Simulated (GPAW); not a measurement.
# Na/Cu(110): simulated STM images

Aim: Tersoff-Hamann images of Na/Cu(110) at several biases.

Calculated with GPAW 26.7.0; GPAW, PAW setups; slab in vacuum, relaxation, in the first sound run; inputs show where later runs differ.

**1. The starting structure**

The cell holds 6 atoms: 5 Cu and 1 Na. Its edges and angles: a = 3.610 Å, b = 2.553 Å, c = 26.234 Å, α = 90.0°, β = 90.0°, γ = 90.0°. Vacuum lies along c.

**2. Relaxation**

Forces are removed first; all later runs use this geometry. The lowest 3 atoms are held at bulk positions and keep their forces.

Contents of run.py:

```python
import json
import numpy as np
from ase import Atoms
from ase.constraints import FixAtoms
from ase.optimize import BFGS
from gpaw import GPAW, PW

slab = Atoms(
    ['Cu', 'Cu', 'Cu', 'Cu', 'Cu', 'Na'],
    positions=[
        [0.00000, 0.00000, 9.00000],
        [1.80500, 1.27633, 10.27633],
        [0.00000, 0.00000, 11.55266],
        [1.80500, 1.27633, 12.82898],
        [0.00000, 0.00000, 14.10531],
        [0.00000, 0.00000, 17.23431]],
    cell=[[3.61, 0.0, 0.0], [0.0, 2.55266, 0.0], [0.0, 0.0, 26.23431]],
    pbc=[True, True, False])

slab.calc = GPAW(mode=PW(400), xc='PBE', kpts={'size': (9, 12, 1), 'gamma': True},
                 occupations={'name': 'fermi-dirac', 'width': 0.1}, nbands='160%',
                 convergence={'density': 1e-05}, maxiter=200,
                 poissonsolver={'dipolelayer': 'xy'},
                 symmetry={'tolerance': 1e-3, 'extra_ids': [1, 1, 1, 0, 0, 0]}, txt='slab.txt')
result = {}
slab.set_constraint(FixAtoms([0, 1, 2]))
path = []
opt = BFGS(slab, maxstep=0.2)
opt.attach(lambda: path.append((slab.get_potential_energy(), slab.positions.tolist(), slab.get_forces().tolist())))
result['relaxed'] = bool(opt.run(fmax=0.03, steps=40))
result['path'] = path
energy = slab.get_potential_energy()
fermi = slab.calc.get_fermi_level()
v = slab.calc.get_electrostatic_potential().mean((0, 1)) - fermi
n = slab.calc.get_pseudo_density().mean((0, 1))
L = slab.cell[2, 2]
z = np.arange(len(v)) * L / len(v)
low, high = slab.positions[:, 2].min(), slab.positions[:, 2].max()
below, above = np.interp([low - 6.8, high + 6.8], z, v)
slopes = [np.interp(x, z, np.gradient(v, z)) for x in (low - 6.8, high + 6.8)]
eps = np.array([[slab.calc.get_eigenvalues(k, s) for k in range(len(slab.calc.get_ibz_k_points()))]
                for s in range(slab.calc.get_number_of_spins())]) - fermi
top, bottom = eps[eps < 0].max(), eps[eps > 0].min()
dipole = slab.get_dipole_moment()[2]
print(f'energy {energy:.4f} eV, Fermi level {fermi:.4f} eV, dipole {dipole:.5f} e A')
print(f'potential 6.8 A off the faces, from the Fermi level: lower {below:.4f} eV, upper {above:.4f} eV')
print(f'slope of the potential there: lower {slopes[0]:.5f}, upper {slopes[1]:.5f} eV/A')
print(f'nearest levels on the mesh: {top:.4f} and {bottom:.4f} eV')
print('magnetic moment', round(slab.get_magnetic_moment(), 3))
result.update(energy=energy, fermi=fermi, dipole=dipole, below=below, above=above, slopes=slopes, edges=[top, bottom],
              z=z.tolist(), v=v.tolist(), n=n.tolist(), positions=slab.positions.tolist(),
              forces=slab.get_forces(apply_constraint=False).tolist(), moments=slab.get_magnetic_moments().tolist())
json.dump(result, open('result.json', 'w'))
```

Run with:

```bash
$ OMP_NUM_THREADS=1 OPENBLAS_NUM_THREADS=1 python run.py
```

Log:

```text
Step          Energy          fmax
BFGS:    0      -17.012621        0.370055
BFGS:    1      -17.015285        0.341805
BFGS:    2      -17.039852        0.200514
BFGS:    3      -17.041266        0.193887
BFGS:    4      -17.045621        0.219739
BFGS:    5      -17.050150        0.235698
BFGS:    6      -17.054952        0.173240
BFGS:    7      -17.057655        0.170573
BFGS:    8      -17.058713        0.180944
BFGS:    9      -17.059760        0.177397
BFGS:   10      -17.063468        0.150403
BFGS:   11      -17.068128        0.148131
BFGS:   12      -17.072072        0.099629
BFGS:   13      -17.073200        0.022903
energy -17.0384 eV, Fermi level -0.2638 eV, dipole 0.05272 e A
potential 6.8 A off the faces, from the Fermi level: lower 4.2795 eV, upper 3.2407 eV
slope of the potential there: lower -0.00009, upper 0.00013 eV/A
nearest levels on the mesh: -0.0126 and 0.0206 eV
magnetic moment 0.0
```

Wall time 75 min (1 thread of Arm Neoverse N1, shared host); peak memory 0.34 GiB.

Relaxation path:

| step | energy less that of the first step (eV) | largest force (eV/Å) |
| --- | --- | --- |
| 1 | 0.0000 | 0.3701 |
| 2 | -0.0027 | 0.3418 |
| 3 | -0.0275 | 0.2005 |
| 4 | -0.0289 | 0.1939 |
| 5 | -0.0332 | 0.2197 |
| 6 | -0.0376 | 0.2357 |
| 7 | -0.0422 | 0.1732 |
| 8 | -0.0447 | 0.1706 |
| 9 | -0.0458 | 0.1809 |
| 10 | -0.0468 | 0.1774 |
| 11 | -0.0504 | 0.1504 |
| 12 | -0.0549 | 0.1481 |
| 13 | -0.0587 | 0.0996 |
| 14 | -0.0598 | 0.0229 |

The atoms that moved most (Å):

| atom | dx | dy | dz | length |
| --- | --- | --- | --- | --- |
| Na6 | 0.000 | 0.000 | -0.359 | 0.359 |
| Cu4 | 0.000 | 0.000 | 0.057 | 0.057 |
| Cu5 | 0.000 | 0.000 | -0.019 | 0.019 |

The relaxed structure:

```xyz
6
Lattice="3.6100 0.0000 0.0000 0.0000 2.5527 0.0000 0.0000 0.0000 26.2343" Properties=species:S:1:pos:R:3
Cu    0.0000    0.0000    9.0000
Cu    1.8050    1.2763   10.2763
Cu    0.0000    0.0000   11.5527
Cu    1.8050    1.2763   12.8859
Cu    0.0000    0.0000   14.0862
Na    0.0000    0.0000   16.8753
```

Numbers from this step:

```
dipole along the normal                    : 0.05272 e·Å
levels nearest the Fermi level on the mesh : -0.01261, 0.02060 eV from the Fermi level
upper work function                        : 3.241 eV
lower work function                        : 4.280 eV
```

The electrostatic potential energy of an electron (without an applied field's), less the Fermi level, planar mean oscillates, so the rows of the table below give means over windows of 0.5 Å about each position, cut where the curve ends. Its maxima inside the range that stand out by 2 % of the span (Å: eV): 2.20: 4.28, 9.65: -5.05, 10.91: -5.28, 12.17: -4.62, 13.54: -6.25, 15.32: 2.58. Its minima: 9.02: -10.5, 10.28: -11.1, 11.54: -11.1, 12.91: -11.2, 14.06: -10.8, 16.89: -5.94.

The electrostatic potential energy of an electron (without an applied field's), less the Fermi level, planar mean by z; means over each step:

z (Å), electrostatic potential energy of an electron (without an applied field's), less the Fermi level, planar mean (eV) and a bar from the least value:
```
      0.0        4.0 #############################
      0.5        4.2 ##############################
      1.0        4.3 ##############################
      1.5        4.3 ##############################
      2.0        4.3 ##############################
      2.5        4.3 ##############################
      3.0        4.3 ##############################
      3.5        4.3 ##############################
      4.0        4.3 ##############################
      4.5        4.3 ##############################
      5.0        4.3 ##############################
      5.5        4.3 ##############################
      6.0        4.3 ##############################
      6.5        4.2 ##############################
      7.0        4.1 ##############################
      7.5        3.7 #############################
      8.0        2.1 ##########################
      8.5       -3.2 ###############
      9.0       -9.6 #
      9.5       -6.2 ########
     10.0       -8.5 ####
     10.5       -9.1 ##
     11.0       -6.2 ########
     11.5      -10.2 
     12.0       -6.4 ########
     12.5       -7.1 ######
     13.0      -10.1 
     13.5       -6.9 #######
     14.0       -9.9 #
     14.5       -4.6 ############
     15.0        1.5 ########################
     15.5        2.3 ##########################
     16.0        0.4 ######################
     16.5       -3.6 ##############
     17.0       -5.3 ##########
     17.5       -2.0 #################
     18.0        0.8 #######################
     18.5        2.2 ##########################
     19.0        2.8 ###########################
     19.5        3.1 ###########################
     20.0        3.2 ############################
     20.5        3.2 ############################
     21.0        3.2 ############################
     21.5        3.2 ############################
     22.0        3.2 ############################
     22.5        3.2 ############################
     23.0        3.2 ############################
     23.5        3.2 ############################
     24.0        3.2 ############################
     24.5        3.2 ############################
     25.0        3.2 ############################
     25.5        3.2 ############################
     26.0        3.4 ############################
```

The pseudo valence density, planar mean oscillates, so the rows of the table below give means over windows of 1.26 Å about each position, cut where the curve ends. Its maxima inside the range that stand out by 2 % of the span (Å: e/Å³): 9.0: 1.53, 10.3: 1.56, 11.5: 1.56, 12.8: 1.49, 14.1: 1.53, 16.8: 0.894. Its minima: 9.7: 0.460, 10.9: 0.457, 12.2: 0.427, 13.4: 0.527, 15.7: 0.0462.

Pseudo valence density, planar mean against z; means over each step:

z (Å), pseudo valence density, planar mean (e/Å³) and a bar:
```
     4.41       0.00 
     5.67       0.00 
     6.93       0.01 
     8.19       0.28 #########
     9.45       0.92 ############################
    10.71       0.93 ############################
    11.97       0.89 ###########################
    13.23       0.98 ##############################
    14.49       0.71 ######################
    15.75       0.08 ##
    17.01       0.51 ################
    18.27       0.03 #
    19.53       0.00 
    20.79       0.00 
    22.05       0.00
```

The relaxation lowered the energy of the cell by 0.0598 eV (energies extrapolated to zero smearing; the optimiser's log prints free energies). The largest force left on a free atom is 0.023 eV/Å.

**3. The slab's potential**

The work function is the vacuum plateau of the electrostatic potential less the Fermi level; a dipole layer lets the two faces have plateaus of their own.

This step: GPAW, PAW setups; slab in vacuum (GPAW 26.7.0).

run.py: that of step 2 with these lines changed.

```diff
@@ -3,4 +3,3 @@
 from ase import Atoms
-from ase.constraints import FixAtoms
-from ase.optimize import BFGS
+from ase.dft.stm import STM
 from gpaw import GPAW, PW
@@ -13,5 +12,5 @@
         [0.00000, 0.00000, 11.55266],
-        [1.80500, 1.27633, 12.82898],
-        [0.00000, 0.00000, 14.10531],
-        [0.00000, 0.00000, 17.23431]],
+        [1.80500, 1.27633, 12.88593],
+        [-0.00000, 0.00000, 14.08624],
+        [-0.00000, 0.00000, 16.87529]],
     cell=[[3.61, 0.0, 0.0], [0.0, 2.55266, 0.0], [0.0, 0.0, 26.23431]],
@@ -23,10 +22,4 @@
                  poissonsolver={'dipolelayer': 'xy'},
-                 symmetry={'tolerance': 1e-3, 'extra_ids': [1, 1, 1, 0, 0, 0]}, txt='slab.txt')
+                 symmetry={'tolerance': 1e-3}, txt='slab.txt')
 result = {}
-slab.set_constraint(FixAtoms([0, 1, 2]))
-path = []
-opt = BFGS(slab, maxstep=0.2)
-opt.attach(lambda: path.append((slab.get_potential_energy(), slab.positions.tolist(), slab.get_forces().tolist())))
-result['relaxed'] = bool(opt.run(fmax=0.03, steps=40))
-result['path'] = path
 energy = slab.get_potential_energy()
@@ -52,2 +45,16 @@
               forces=slab.get_forces(apply_constraint=False).tolist(), moments=slab.get_magnetic_moments().tolist())
+
+# Images need the states of the whole zone, up to time reversal
+slab.calc = slab.calc.fixed_density(symmetry={'point_group': False}, txt='states.txt', nbands='250%',
+                                    convergence={'bands': 'CBM+1.3'})
+stm = STM(slab)
+result['stm'] = []
+for bias in [-1.0, 1.0]:
+    height = high + 3.0
+    current = stm.get_averaged_current(bias, height)
+    x, y, h = stm.scan(bias, current)
+    i, f = divmod(height / L * stm.ldos.shape[2], 1)
+    I = abs((1 - f) * stm.ldos[:, :, int(i)] + f * stm.ldos[:, :, int(i) + 1])
+    print(f'bias {bias} V: mean current at 3.0 A {current:.4e}, corrugation {np.ptp(h):.4f} A')
+    result['stm'].append(dict(bias=bias, current=current, h=(h - high).tolist(), I=I.tolist()))
 json.dump(result, open('result.json', 'w'))
```

Log:

```text
energy -17.0384 eV, Fermi level -0.2634 eV, dipole 0.05291 e A
potential 6.8 A off the faces, from the Fermi level: lower 4.2797 eV, upper 3.2394 eV
slope of the potential there: lower -0.00009, upper 0.00014 eV/A
nearest levels on the mesh: -0.0124 and 0.0208 eV
magnetic moment 0.0
bias -1.0 V: mean current at 3.0 A 5.5737e-04, corrugation 0.0377 A
bias 1.0 V: mean current at 3.0 A 1.2220e-03, corrugation 0.0091 A
```

It took 15 min on 1 thread; peak memory 0.74 GiB.

Numbers from this step:

- dipole along the normal: 0.05291 e·Å
- levels nearest the Fermi level on the mesh: -0.01239, 0.02083 eV from the Fermi level
- upper work function: 3.239 eV
- corrugation -1: 0.03769 Å
- corrugation 1: 0.009109 Å

The electrostatic potential energy of an electron (without an applied field's), less the Fermi level, planar mean oscillates, so the rows of the table below give means over windows of 1 Å about each position, cut where the curve ends. Its maxima inside the range that stand out by 2 % of the span (Å: eV): 2.2: 4.28, 9.7: -5.05, 10.9: -5.28, 12.2: -4.62, 13.5: -6.26, 15.3: 2.58. Its minima: 9.0: -10.5, 10.3: -11.1, 11.5: -11.1, 12.9: -11.2, 14.1: -10.8, 16.9: -5.95.

Electrostatic potential energy of an electron (without an applied field's), less the Fermi level, planar mean against z; means over each step:

| z (Å) | electrostatic potential energy of an electron (without an applied field's), less the Fermi level, planar mean (eV) |
| --- | --- |
| 0 | 4.09 |
| 1 | 4.28 |
| 2 | 4.28 |
| 3 | 4.28 |
| 4 | 4.28 |
| 5 | 4.28 |
| 6 | 4.26 |
| 7 | 4.07 |
| 8 | 1.70 |
| 9 | -7.87 |
| 10 | -8.19 |
| 11 | -7.47 |
| 12 | -7.23 |
| 13 | -8.96 |
| 14 | -8.39 |
| 15 | 0.808 |
| 16 | 0.100 |
| 17 | -4.56 |
| 18 | 0.612 |
| 19 | 2.75 |
| 20 | 3.17 |
| 21 | 3.23 |
| 22 | 3.24 |
| 23 | 3.24 |
| 24 | 3.24 |
| 25 | 3.24 |
| 26 | 3.32 |

The pseudo valence density, planar mean oscillates, so the rows of the table below give means over windows of 1.26 Å about each position, cut where the curve ends. Its maxima inside the range that stand out by 2 % of the span (Å: e/Å³): 9.0: 1.53, 10.3: 1.56, 11.5: 1.56, 12.8: 1.49, 14.1: 1.53, 16.8: 0.894. Its minima: 9.7: 0.460, 10.9: 0.457, 12.2: 0.427, 13.4: 0.527, 15.7: 0.0461.

The pseudo valence density, planar mean by z; means over each step:

| z (Å) | pseudo valence density, planar mean (e/Å³) |
| --- | --- |
| 4.41 | 1.3e-5 |
| 5.67 | 3.0e-4 |
| 6.93 | 0.00697 |
| 8.19 | 0.282 |
| 9.45 | 0.918 |
| 10.71 | 0.930 |
| 11.97 | 0.891 |
| 13.23 | 0.984 |
| 14.49 | 0.711 |
| 15.75 | 0.0780 |
| 17.01 | 0.510 |
| 18.27 | 0.0250 |
| 19.53 | 0.00381 |
| 20.79 | 3.7e-4 |
| 22.05 | 2.9e-5 |

Tip height over the top atom over a1 and a2. Sample bias -1 V, constant current at the mean current 3.0 Å over the top atom.

Ten even steps from '_' (2.981 Å) to '@' (3.018 Å):
```
@@@@%%##++--::..______..::--++##%%@@
@@@@%%##++==::..______..::==++##%%@@
@@@@%%##**==::..______..::==**##%%@@
@@@@%%##**==::..______..::==**##%%@@
@@@@%%##**==::..______..::==**##%%@@
@@@@@@##**==::..______..::==**##@@@@
@@@@%%##**==::..______..::==**##%%@@
@@@@%%##**==::..______..::==**##%%@@
@@@@%%##**==::..______..::==**##%%@@
@@@@%%##++==::..______..::==++##%%@@
@@@@%%##++--::..______..::--++##%%@@
@@@@%%##++--::..______..::--++##%%@@
```
Columns: a1 from 0 to 0.944; rows upwards: a2 from 0 to 0.917.

Local density of states summed over the bias window over a1 and a2. Sample bias -1 V, constant height 3.0 Å over the top atom.

Ten even steps from '0' (5.38 × 1e-4 arbitrary) to '9' (5.78 × 1e-4 arbitrary):
```
988653200000235688
998653210001235689
998754210001245789
998754210001245789
998754210001245789
998754210001245789
998754210001245789
998754210001245789
998754210001245789
998653210001235689
988653200000235688
988653100000135688
```
Columns: a1 from 0 to 0.944; rows upwards: a2 from 0 to 0.917.

[end of part 1 of 2]

[Logs are printed without paths, hosts, clocks, repeated set-up lines and the standing remarks that a program may print on its own settings, such as how far it seeks lower states.]

[Hosts, paths, dates, database ids (printed as entryN), source tags and the programs' standing remarks are cut or masked in the printed files.]
